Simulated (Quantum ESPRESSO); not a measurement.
**Fixed-spin-moment curve of CoSi**

How stiff is the total moment of CoSi, and does E(M) have further minima?

Calculated with Quantum ESPRESSO 7.5; PBE; plane waves with GBRV 1.5 PBE potentials, no spin-orbit coupling.

### Step 1. The starting structure

The structure is cubic, space group P2_13 (No. 198). Conventional cell: a = 4.444 Å, b = 4.444 Å, c = 4.444 Å, α = 90.00°, β = 90.00°, γ = 90.00°. Nearest to Co lie 7 Si at 2.31 to 2.45 Å. Nearest to Si lie 7 Co at 2.31 to 2.45 Å. Farther neighbours are not listed.

Coordinates:

```cif
data_structure
_symmetry_space_group_name_H-M 'P2_13'
_symmetry_Int_Tables_number 198
_cell_length_a 4.4440
_cell_length_b 4.4440
_cell_length_c 4.4440
_cell_angle_alpha 90.000
_cell_angle_beta 90.000
_cell_angle_gamma 90.000
_cell_volume 87.77
loop_
_atom_site_label
_atom_site_type_symbol
_atom_site_symmetry_multiplicity
_atom_site_Wyckoff_symbol
_atom_site_fract_x
_atom_site_fract_y
_atom_site_fract_z
_atom_site_occupancy
Co1 Co 4 a 0.14300 0.14300 0.14300 1
Si1 Si 4 a 0.84300 0.84300 0.84300 1
```

The lattice constants were typed from memory of published values and not checked against a source.

### Step 2. No moment imposed

The input, pw.in:

```
&CONTROL
  calculation = 'scf'
  prefix = 'pwscf'
  outdir = './tmp'
  pseudo_dir = './pseudo'
  disk_io = 'nowf'
/
&SYSTEM
  ibrav = 0
  celldm(1) = 8
  nat = 8
  ntyp = 2
  ecutwfc = 40
  ecutrho = 280
  nbnd = 59
  occupations = 'smearing'
  smearing = 'fd'
  degauss = 0.00367493
  nspin = 2
  starting_magnetization(1) = 0.1176
  starting_magnetization(2) = 0
/
&ELECTRONS
  conv_thr = 1.6d-08
  electron_maxstep = 150
  mixing_beta = 0.3
/
ATOMIC_SPECIES
Co     58.9332 co_pbe_v1.2.uspp.F.UPF
Si     28.0850 si_pbe_v1.uspp.F.UPF
CELL_PARAMETERS alat
   1.0497428622296    0.0000000000000    0.0000000000000
   0.0000000000000    1.0497428622296    0.0000000000000
   0.0000000000000    0.0000000000000    1.0497428622296
ATOMIC_POSITIONS crystal
Co      0.1430000000    0.1430000000    0.1430000000
Co      0.6430000000    0.3570000000    0.8570000000
Co      0.8570000000    0.6430000000    0.3570000000
Co      0.3570000000    0.8570000000    0.6430000000
Si      0.8430000000    0.8430000000    0.8430000000
Si      0.3430000000    0.6570000000    0.1570000000
Si      0.1570000000    0.3430000000    0.6570000000
Si      0.6570000000    0.1570000000    0.3430000000
K_POINTS automatic
8 8 8 0 0 0
```

Started as:

```
OMP_NUM_THREADS=1 mpirun -n 4 pw.x -nk 4 -in pw.in > pw.out
```

Output:

```text
Program PWSCF v.7.5 starts

     Message from routine setup:
     using ibrav=0 with symmetry is DISCOURAGED, use correct ibrav instead

     K-points division:     npool     =       4
     Subspace diagonalization in iterative solution of the eigenvalue problem:

     G-vector sticks info
     --------------------
     sticks:   dense  smooth     PW     G-vecs:    dense   smooth      PW
     Sum        1581     885    277                46897    20197    3407

     Using Slab Decomposition

     bravais-lattice index     =            0
     lattice parameter (alat)  =       8.0000  a.u.
     unit-cell volume          =     592.2687 (a.u.)^3
     number of atoms/cell      =            8
     number of atomic types    =            2
     number of electrons       =        84.00
     number of Kohn-Sham states=           59
     kinetic-energy cutoff     =      40.0000  Ry
     charge density cutoff     =     280.0000  Ry
     scf convergence threshold =      1.6E-08
     mixing beta               =       0.3000
     number of iterations used =            8  plain     mixing
     Exchange-correlation= SLA  PW   PBE  PBE
                           (   1   4   3   4   0   0   0)

     celldm(1)=   8.000000  celldm(2)=   0.000000  celldm(3)=   0.000000
     celldm(4)=   0.000000  celldm(5)=   0.000000  celldm(6)=   0.000000

     crystal axes: (cart. coord. in units of alat)
               a(1) = (   1.049743   0.000000   0.000000 )
               a(2) = (   0.000000   1.049743   0.000000 )
               a(3) = (   0.000000   0.000000   1.049743 )

     reciprocal axes: (cart. coord. in units 2 pi/alat)
               b(1) = (  0.952614  0.000000  0.000000 )
               b(2) = (  0.000000  0.952614  0.000000 )
               b(3) = (  0.000000  0.000000  0.952614 )

     PseudoPot. # 1 for Co read from file:
     co_pbe_v1.2.uspp.F.UPF
     Pseudo is Ultrasoft + core correction, Zval = 17.0
     Generated by new atomic code, or converted to UPF format
     Using radial grid of  863 points,  6 beta functions with:
                l(1) =   0
                l(2) =   0
                l(3) =   1
                l(4) =   1
                l(5) =   2
                l(6) =   2
     Q(r) pseudized with  8 coefficients,  rinner =    1.200   1.200   1.200
                                                       1.200   1.200

     PseudoPot. # 2 for Si read from file:
     si_pbe_v1.uspp.F.UPF
     Pseudo is Ultrasoft + core correction, Zval =  4.0
     Generated by new atomic code, or converted to UPF format
     Using radial grid of  899 points,  6 beta functions with:
                l(1) =   0
                l(2) =   0
                l(3) =   1
                l(4) =   1
                l(5) =   2
                l(6) =   2
     Q(r) pseudized with  8 coefficients,  rinner =    0.900   0.900   0.900
                                                       0.900   0.900

     atomic species   valence    mass     pseudopotential
     Co               17.00    58.93320     Co( 1.00)
     Si                4.00    28.08500     Si( 1.00)

     Starting magnetic structure
     atomic species   magnetization
     Co              0.118
     Si              0.000

     12 Sym. Ops. (no inversion) found ( 9 have fractional translation)

   Cartesian axes

     site n.     atom                  positions (alat units)
         1        Co     tau(   1) = (   0.1501132   0.1501132   0.1501132  )
         2        Co     tau(   2) = (   0.6749847   0.3747582   0.8996296  )
         3        Co     tau(   3) = (   0.8996296   0.6749847   0.3747582  )
         4        Co     tau(   4) = (   0.3747582   0.8996296   0.6749847  )
         5        Si     tau(   5) = (   0.8849332   0.8849332   0.8849332  )
         6        Si     tau(   6) = (   0.3600618   0.6896811   0.1648096  )
         7        Si     tau(   7) = (   0.1648096   0.3600618   0.6896811  )
         8        Si     tau(   8) = (   0.6896811   0.1648096   0.3600618  )

     number of k points=    45  Fermi-Dirac smearing, width (Ry)=  0.0037
                       cart. coord. in units 2pi/alat
        k(    1) = (   0.0000000   0.0000000   0.0000000), wk =   0.0019531
        k(    2) = (   0.0000000   0.0000000   0.1190768), wk =   0.0117188
        k(    3) = (   0.0000000   0.0000000   0.2381536), wk =   0.0117188
        k(    4) = (   0.0000000   0.0000000   0.3572303), wk =   0.0117188
        k(    5) = (   0.0000000   0.0000000  -0.4763071), wk =   0.0058594
        [... 40 further k-points ...]

     Dense  grid:    46897 G-vectors     FFT dimensions: (  48,  48,  48)

     Smooth grid:    20197 G-vectors     FFT dimensions: (  36,  36,  36)

     Check: negative core charge=   -0.000026
     Generating pointlists ...
     new r_m :   0.2250 (alat units)  1.8000 (a.u.) for type    1
     new r_m :   0.2250 (alat units)  1.8000 (a.u.) for type    2

     Initial potential from superposition of free atoms

     starting charge      79.9973, renormalised to      84.0000
     Starting wfcs are   68 randomized atomic wfcs

     Self-consistent Calculation

     iteration #  1     ecut=    40.00 Ry     beta= 0.30
     Davidson diagonalization with overlap
     ethr =  1.00E-02,  avg # of iterations =  5.0

     total energy              =   -1210.88700654 Ry
     estimated scf accuracy    <      62.62518679 Ry

     total magnetization       =     2.35 Bohr mag/cell
     absolute magnetization    =     3.11 Bohr mag/cell

     iteration #  2     ecut=    40.00 Ry     beta= 0.30
     Davidson diagonalization with overlap
     ethr =  1.00E-02,  avg # of iterations =  3.0

     total energy              =   -1229.50787507 Ry
     estimated scf accuracy    <      48.55607065 Ry

     total magnetization       =     0.27 Bohr mag/cell
     absolute magnetization    =     0.44 Bohr mag/cell

     iteration #  3     ecut=    40.00 Ry     beta= 0.30
     Davidson diagonalization with overlap
     ethr =  1.00E-02,  avg # of iterations =  2.0

     total energy              =   -1232.60151667 Ry
     estimated scf accuracy    <       3.07691669 Ry

     total magnetization       =     0.91 Bohr mag/cell
     absolute magnetization    =     2.11 Bohr mag/cell

     [... further iterations left out ...]

     iteration # 13     ecut=    40.00 Ry     beta= 0.30
     Davidson diagonalization with overlap
     ethr =  1.88E-08,  avg # of iterations =  1.8

     total energy              =   -1232.68376100 Ry
     estimated scf accuracy    <       0.00000444 Ry

     total magnetization       =     0.00 Bohr mag/cell
     absolute magnetization    =     0.00 Bohr mag/cell

     iteration # 14     ecut=    40.00 Ry     beta= 0.30
     Davidson diagonalization with overlap
     ethr =  5.28E-09,  avg # of iterations =  2.0

     total energy              =   -1232.68376158 Ry
     estimated scf accuracy    <       0.00000020 Ry

     total magnetization       =     0.00 Bohr mag/cell
     absolute magnetization    =     0.00 Bohr mag/cell

     iteration # 15     ecut=    40.00 Ry     beta= 0.30
     Davidson diagonalization with overlap
     ethr =  2.36E-10,  avg # of iterations =  4.0

     total energy              =   -1232.68376168 Ry
     estimated scf accuracy    <       0.00000003 Ry

     total magnetization       =     0.00 Bohr mag/cell
     absolute magnetization    =     0.00 Bohr mag/cell

     iteration # 16     ecut=    40.00 Ry     beta= 0.30
     Davidson diagonalization with overlap
     ethr =  3.25E-11,  avg # of iterations =  2.0

     Magnetic moment per site  (integrated on atomic sphere of radius R)
     atom   1 (R=0.225)  charge= 15.3547  magn=  0.0000
     atom   2 (R=0.225)  charge= 15.3547  magn=  0.0000
     atom   3 (R=0.225)  charge= 15.3547  magn=  0.0000
     atom   4 (R=0.225)  charge= 15.3547  magn=  0.0000
     atom   5 (R=0.225)  charge=  1.7565  magn= -0.0000
     atom   6 (R=0.225)  charge=  1.7565  magn= -0.0000
     atom   7 (R=0.225)  charge=  1.7565  magn= -0.0000
     atom   8 (R=0.225)  charge=  1.7565  magn= -0.0000

     End of self-consistent calculation

     [... lines left out ...]
     the Fermi energy is    16.4225 ev

!    total energy              =   -1232.68376169 Ry
     estimated scf accuracy    <          8.2E-10 Ry
     smearing contrib. (-TS)   =      -0.00104092 Ry
     internal energy E=F+TS    =   -1232.68272077 Ry

     The total energy is F=E-TS. E is the sum of the following terms:
     one-electron contribution =    -813.39582745 Ry
     hartree contribution      =     458.78272394 Ry
     xc contribution           =    -148.87304316 Ry
     ewald contribution        =    -729.19657410 Ry

     total magnetization       =     0.00 Bohr mag/cell
     absolute magnetization    =     0.00 Bohr mag/cell

     convergence has been achieved in  16 iterations

=------------------------------------------------------------------------------=
   JOB DONE.
=------------------------------------------------------------------------------=
```

Run time: 2.1 min. Hardware: 4 MPI ranks of Intel Xeon at 2.70GHz, shared host; peak memory 0.68 GiB.

The spin moment in the atom's sphere vanishes on all atoms.

Read from the output:

```
smearing term TS       : 0.01416 eV
magnetization          : 0 μB
absolute magnetization : 0 μB
final state            : non-magnetic
```

### Step 3. Moment fixed at 0 μB

The two spin channels are filled to separate Fermi energies, so that the total moment meets the target. Half of the up one less the down one is the slope dE/dM.

pw.in, as its differences from that of step 2:

```diff
@@ -14,3 +14,3 @@
   ecutrho = 280
-  nbnd = 59
+  nbnd = 56
   occupations = 'smearing'
@@ -19,4 +19,5 @@
   nspin = 2
-  starting_magnetization(1) = 0.1176
+  starting_magnetization(1) = 0.0059
   starting_magnetization(2) = 0
+  tot_magnetization = 0
 /
```

Output:

```text
     [... lines left out ...]
Program PWSCF v.7.5 starts
     [... lines left out ...]
     number of atoms/cell      =            8
     [... lines left out ...]
     number of electrons       =        84.00 (up:  42.00, down:  42.00)
     number of Kohn-Sham states=           56
     kinetic-energy cutoff     =      40.0000  Ry
     charge density cutoff     =     280.0000  Ry
     scf convergence threshold =      1.6E-08
     [... lines left out ...]
     12 Sym. Ops. (no inversion) found ( 9 have fractional translation)
     [... lines left out ...]
     number of k points=    45  Fermi-Dirac smearing, width (Ry)=  0.0037
     [... lines left out ...]
     iteration # 18     ecut=    40.00 Ry     beta= 0.30
     [... lines left out ...]
     Magnetic moment per site  (integrated on atomic sphere of radius R)
     atom   1 (R=0.225)  charge= 15.3546  magn=  0.0000
     atom   2 (R=0.225)  charge= 15.3546  magn=  0.0000
     atom   3 (R=0.225)  charge= 15.3546  magn=  0.0000
     atom   4 (R=0.225)  charge= 15.3546  magn=  0.0000
     atom   5 (R=0.225)  charge=  1.7565  magn= -0.0000
     atom   6 (R=0.225)  charge=  1.7565  magn= -0.0000
     atom   7 (R=0.225)  charge=  1.7565  magn= -0.0000
     atom   8 (R=0.225)  charge=  1.7565  magn= -0.0000
     [... lines left out ...]
     the spin up/dw Fermi energies are    16.4225   16.4225 ev
!    total energy              =   -1232.68376169 Ry
     estimated scf accuracy    <          8.7E-10 Ry
     smearing contrib. (-TS)   =      -0.00104092 Ry
     [... lines left out ...]
     total magnetization       =     0.00 Bohr mag/cell
     absolute magnetization    =     0.00 Bohr mag/cell
     convergence has been achieved in  18 iterations
```

It took 2.2 min on 4 MPI ranks; peak memory 0.67 GiB; 8.9 min of CPU time.

Read from the output:

```
magnetization                                 : 0 μB
absolute magnetization                        : 0 μB
half the difference of the two Fermi energies : 0 meV
largest moment                                : 0 μB
```

### Step 4. Moment fixed at 0.218 μB

pw.in, as its differences from that of step 3:

```diff
@@ -21,3 +21,3 @@
   starting_magnetization(2) = 0
-  tot_magnetization = 0
+  tot_magnetization = 0.218
 /
```

Output:

```text
     [... lines left out ...]
Program PWSCF v.7.5 starts
     [... lines left out ...]
     number of atoms/cell      =            8
     [... lines left out ...]
     number of electrons       =        84.00 (up:  42.11, down:  41.89)
     number of Kohn-Sham states=           56
     kinetic-energy cutoff     =      40.0000  Ry
     charge density cutoff     =     280.0000  Ry
     scf convergence threshold =      1.6E-08
     [... lines left out ...]
     12 Sym. Ops. (no inversion) found ( 9 have fractional translation)
     [... lines left out ...]
     number of k points=    45  Fermi-Dirac smearing, width (Ry)=  0.0037
     [... lines left out ...]
     iteration # 18     ecut=    40.00 Ry     beta= 0.30
     [... lines left out ...]
     Magnetic moment per site  (integrated on atomic sphere of radius R)
     atom   1 (R=0.225)  charge= 15.3547  magn=  0.0583
     atom   2 (R=0.225)  charge= 15.3547  magn=  0.0583
     atom   3 (R=0.225)  charge= 15.3547  magn=  0.0583
     atom   4 (R=0.225)  charge= 15.3547  magn=  0.0583
     atom   5 (R=0.225)  charge=  1.7566  magn= -0.0017
     atom   6 (R=0.225)  charge=  1.7566  magn= -0.0017
     atom   7 (R=0.225)  charge=  1.7566  magn= -0.0017
     atom   8 (R=0.225)  charge=  1.7566  magn= -0.0017
     [... lines left out ...]
     the spin up/dw Fermi energies are    16.5884   16.3614 ev
!    total energy              =   -1232.68283939 Ry
     estimated scf accuracy    <       0.00000002 Ry
     smearing contrib. (-TS)   =      -0.00146841 Ry
     [... lines left out ...]
     total magnetization       =     0.22 Bohr mag/cell
     absolute magnetization    =     0.26 Bohr mag/cell
     convergence has been achieved in  18 iterations
```

The job ended after 2 min (4 MPI ranks; peak memory 0.68 GiB; 8 min of CPU time).

[end of part 1 of 2]

[Logs and program files are shortened in this print: banners, set-up blocks, solver, clock and traceback lines can be left out without a mark of their own.]

[Logs are printed without paths, hosts, clocks, repeated set-up lines and the standing remarks that a program may print on its own settings, such as how far it seeks lower states.]

[Hosts, paths, dates, database ids (printed as entryN), source tags and the programs' standing remarks are cut or masked in the printed files.]

[Where a cell is said to come from a database of computed structures, the database is the Materials Project.]
